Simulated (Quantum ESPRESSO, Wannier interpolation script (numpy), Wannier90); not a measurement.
# 1T OsCl2 monolayer: spin Hall conductivity from Wannier functions, part 2 of 2

Aim: the intrinsic spin Hall conductivity of 1T OsCl2 monolayer and its change with filling.

Quantum ESPRESSO and Wannier90; PBE, plane waves, spinors with spin–orbit coupling; Wannier interpolation.

So far. Step 3 (Relaxation): Over 9 geometries the lattice constant goes from 3.635 to 3.650 Å and the thickness between the outer atoms from 2.34 to 2.33 Å; the total force ends at 0.0052 eV/Å. Step 4 (Self-consistent run): The moments are lost.

## Step 8: Subspace and localisation

Level of this step: PBE plane-wave DFT on spinors with spin-orbit coupling, PseudoDojo norm-conserving fully relativistic potentials; Wannier functions (Wannier90).

Wannier90 first disentangles the subspace, then fixes the gauge.

Input file w.win:

```
num_wann = 28
num_bands = 94
exclude_bands = 1-8
dis_win_max = 18.93
dis_froz_max = 4.17
dis_num_iter = 200
dis_conv_tol = 1e-7
dis_mix_ratio = 0.8
num_iter = 200
conv_tol = 1e-6
conv_window = 4
num_print_cycles = 50
guiding_centres = true
spinors = true
spn_formatted = true
write_u_matrices = true
begin projections
f=-0.000000,-0.000000,0.500000:s;d
f=0.333333,0.666667,0.573478:s;p
f=0.666667,0.333333,0.426522:s;p
end projections
begin unit_cell_cart
ang
 3.65023788 0.00000000 0.00000000
 -1.82511894 3.16119874 0.00000000
 0.00000000 0.00000000 15.84000000
end unit_cell_cart
begin atoms_frac
Os -0.00000000 -0.00000000 0.50000000
Cl 0.33333333 0.66666667 0.57347765
Cl 0.66666667 0.33333333 0.42652235
end atoms_frac
mp_grid = 4 4 1
begin kpoints
 0.0000000000 0.0000000000 0.0000000000
 0.0000000000 0.2500000000 0.0000000000
 0.0000000000 0.5000000000 0.0000000000
 ... (the rest of the uniform mesh)
end kpoints
```

The run is started by

```
OMP_NUM_THREADS=1 mpirun -n 4 wannier90.x w > wannier90.out
```

The program printed:

```text
[excerpt: banners, tables of k-points and intermediate centres left out]
                                    SYSTEM
                                    ------
                              Lattice Vectors (Ang)
                    a_1     3.650238   0.000000   0.000000
                    a_2    -1.825119   3.161199   0.000000
                    a_3     0.000000   0.000000  15.840000
                   Unit Cell Volume:     182.77978  (Ang^3)
                        Reciprocal-Space Vectors (Ang^-1)
                    b_1     1.721308   0.993798  -0.000000
                    b_2     0.000000   1.987596   0.000000
                    b_3     0.000000  -0.000000   0.396666
 *----------------------------------------------------------------------------*
 |   Site       Fractional Coordinate          Cartesian Coordinate (Ang)     |
 +----------------------------------------------------------------------------+
 | os   1   0.00000   0.00000   0.50000   |    0.00000   0.00000   7.92000    |
 | cl   1   0.33333   0.66667   0.57348   |   -0.00000   2.10747   9.08389    |
 | cl   2   0.66667   0.33333   0.42652   |    1.82512   1.05373   6.75611    |
 *----------------------------------------------------------------------------*
                                ------------
                                K-POINT GRID
                                ------------
             Grid size =  4 x  4 x  1      Total points =   16
 *---------------------------------- MAIN ------------------------------------*
 |  Number of Wannier Functions               :                28             |
 |  Number of Objective Wannier Functions     :                28             |
[... cut ...]
[... further iterations ...]
    100    -0.280E-03     0.0276532465       34.3898657214       0.95  <-- CONV
    150    -0.121E-03     0.0144070972       34.3753272410       1.15  <-- CONV
    200    -0.235E-03     0.0198635553       34.3650271446       1.34  <-- CONV
 Final State
  WF centre and spread    1  ( -0.000000, -0.000000, -7.920000 )     2.67206254
  WF centre and spread    2  (  0.000000, -0.000000,  7.920000 )     2.67207007
  WF centre and spread    3  ( -0.000000, -0.000000, -7.920000 )     1.43656676
  WF centre and spread    4  (  0.000000,  0.000000,  7.920000 )     1.43657641
  WF centre and spread    5  (  0.000000,  0.000000,  7.920000 )     1.31943779
  WF centre and spread    6  ( -0.000000,  0.000000, -7.920000 )     1.31944073
  WF centre and spread    7  ( -0.000000, -0.000000, -7.920000 )     1.31325368
  WF centre and spread    8  (  0.000000,  0.000000,  7.920000 )     1.31325645
  WF centre and spread    9  ( -0.000000,  0.000000,  7.920000 )     1.40290424
  WF centre and spread   10  (  0.000000, -0.000000, -7.920000 )     1.40291163
  WF centre and spread   11  (  0.000000,  0.000000, -7.920000 )     1.39981592
  WF centre and spread   12  ( -0.000000, -0.000000,  7.920000 )     1.39982285
  WF centre and spread   13  ( -0.124516,  2.011442, -7.155680 )     0.98396536
  WF centre and spread   14  ( -0.124518,  2.011440, -7.155679 )     0.98396571
  WF centre and spread   15  ( -0.279873,  1.916383, -6.470812 )     0.93741986
  WF centre and spread   16  ( -0.279871,  1.916384, -6.470809 )     0.93741988
  WF centre and spread   17  (  0.414337,  1.955086, -6.709223 )     0.94901550
  WF centre and spread   18  (  0.414338,  1.955087, -6.709224 )     0.94901520
  WF centre and spread   19  ( -0.004950,  2.550885, -6.721627 )     0.94882646
  WF centre and spread   20  ( -0.004951,  2.550885, -6.721629 )     0.94882614
  WF centre and spread   21  (  1.949635,  1.149757,  7.155680 )     0.98396531
  WF centre and spread   22  (  1.949637,  1.149759,  7.155679 )     0.98396573
  WF centre and spread   23  (  2.104992,  1.244816,  6.470812 )     0.93741985
  WF centre and spread   24  (  2.104990,  1.244815,  6.470809 )     0.93741986
  WF centre and spread   25  (  1.410782,  1.206113,  6.709223 )     0.94901548
  WF centre and spread   26  (  1.410781,  1.206112,  6.709224 )     0.94901520
  WF centre and spread   27  (  1.830069,  0.610313,  6.721627 )     0.94882643
  WF centre and spread   28  (  1.830070,  0.610313,  6.721629 )     0.94882613
  Sum of centres and spreads ( 14.600952, 25.289590,  0.000000 )    34.36502718
         Spreads (Ang^2)       Omega I      =    29.854426205
        ================       Omega D      =     0.010155247
                               Omega OD     =     4.500445692
    Final Spread (Ang^2)       Omega Total  =    34.365027145
 Writing checkpoint file w.chk... done
 *---------------------------------------------------------------------------*
 |                               PLOTTING                                    |
 *---------------------------------------------------------------------------*
 *===========================================================================*
 *===========================================================================*
 All done: wannier90 exiting
```

Numbers from this step:

```yaml
gauge_invariant_spread: 29.85 Å²
diagonal_spread: 0.01016 Å²
off_diagonal_spread: 4.500 Å²
total_spread: 34.37 Å²
```

## Step 9: Sums over the zone

Now the model is summed over the zone. Several meshes show the convergence; the finer ones use the symmetry of the state to skip equivalent points.

A script takes Wannier90's subspace and gauge as they are, with no iterations of its own, and reads the exact spin matrices. Pairs of states closer than 0.02 eV are damped in the spin and orbital sums (the key broadening serves the optics alone). Meshes are rounded to multiples of the Wannier mesh, and the results are averaged over the point group, which imposes its zeros and equalities. The cell holds 15.8 Å along the normal, vacuum included. Logs give S/cm of that cell; tables and results give the sheet's conductance, and components with a current or field along the normal have no meaning. The axis is that of the majority spin, which the programs print as a positive magnetization.

Input file berry.in:

```
seed = w
model = wannier90
reduce_mesh = true
fermi_energy = 0.96305
temperature = 100
threads = 4
meshes = 52 52 1  112 112 1  164 164 1
outer_window = -18.15 18.93
frozen_window = -18.15 4.17
broadening = 0.05
filled_bands = 22
```

The run is started by

```
python berry.py berry.in
```

The program printed:

```text
Wannier interpolation of Berry-phase quantities

 bands 94, functions 28, k-points 16 (4 4 1), neighbours 8
 states in the outer window: 74 to 92; frozen: 26 to 28
 subspace: Omega_I = 29.8544 A^2 [...]; least singular value of the projections 2.30e-01; [...]; share on the trial orbitals 0.9732
 total spread 34.3650 A^2
   n      centre (A)                     spread (A^2)
   1    0.0000    0.0000    7.9200     2.6721
   2    0.0000    0.0000    7.9200     2.6721
   3    0.0000    0.0000    7.9200     1.4366
   4    0.0000    0.0000    7.9200     1.4366
   5    0.0000    0.0000    7.9200     1.3194
   6    0.0000    0.0000    7.9200     1.3194
[...]
sums are averaged over 24 operations of the point group (12 with time reversal)
 model ready after 0 s

 anomalous Hall conductivity at the Fermi level (S/cm)
   mesh            T = 0: yz          zx          xy    |  T: yz          zx          xy       seconds   points summed
   52   52    1          0.0         0.0         0.0  |         0.0         0.0         0.0       1.0      2704
  112  112    1          0.0         0.0         0.0  |         0.0         0.0         0.0       0.5      1280
  164  164    1          0.0         0.0         0.0  |         0.0         0.0         0.0       1.0      2576
 mesh 52 52 1: spin Hall z:xy x:yz y:zx     -12.2     -11.9     -12.0; orbital     -24.5     -44.2     -34.8; Nernst   0.000   0.000   0.000
 mesh 112 112 1: spin Hall z:xy x:yz y:zx     -12.2     -11.9     -12.0; orbital     -24.4     -44.2     -34.8; Nernst   0.000   0.000   0.000
 mesh 164 164 1: spin Hall z:xy x:yz y:zx     -12.2     -11.9     -12.0; orbital     -24.4     -44.2     -34.8; Nernst   0.000   0.000   0.000
 largest part removed by the averaging on the shifted mesh 52 52 1 (noise of model and mesh): ahc 0, shc 0, ohc 5

 at the Fermi level, T = 100 K: states below 22.000, density of states 0.000 /eV a cell
[...]
plasma energies xx yy zz (eV):    0.000    0.000    0.000
[...]
spin Hall conductivity ((hbar/e) S/cm); rows current, columns field
   x         0.7        0.0        0.0
             0.0       -0.7      -11.9
             0.0       12.0        0.0
   y         0.0       -0.7       11.9
            -0.7        0.0        0.0
           -12.0        0.0        0.0
   z         0.0      -12.2        0.0
            12.2        0.0        0.0
             0.0        0.0        0.0
 orbital (atom-centred) Hall conductivity ((hbar/e) S/cm); rows current, columns field
   x        36.1        0.0        0.0
             0.0      -36.1      -44.2
             0.0       34.8        0.0
   y         0.0      -36.1       44.2
           -36.1        0.0        0.0
           -34.8        0.0        0.0
   z         0.0      -24.4        0.0
            24.4        0.0        0.0
             0.0        0.0        0.0
[...]
hybrid Wannier centres of the lowest 22 bands of the model
   normal  place   least direct gap (eV)   Z2
   b3      0.0          1.336                  0

 done after 3 s
```

Wall time 3.8 s (4 threads); peak memory 0.15 GiB; 11 s of CPU time.

The model could not be held against a path, so its sums are not taken as properties.

This step gave:

| Quantity | Value |
| --- | --- |
| least singular value of the projections | 0.2298 |

## Step 10: Outcome

| Item | Value |
| --- | --- |
| Hall conductivities | none obtained |

No Hall value is taken from this chain: the model could not be checked on a path, as told above.

[Logs and program files are shortened in this print: banners, set-up blocks, solver, clock and traceback lines can be left out without a mark of their own.]

[Logs are printed without paths, hosts, clocks, repeated set-up lines and the standing remarks that a program may print on its own settings, such as how far it seeks lower states.]

[Hosts, paths, dates, database ids (printed as entryN), source tags and the programs' standing remarks are cut or masked in the printed files.]

[Where a cell is said to come from a database of computed structures, the database is the Materials Project.]

[Lattice constants of own cells that a recipe calls measured were typed without a cited source.]

[This study's Quantum ESPRESSO runs used version 7.5.]
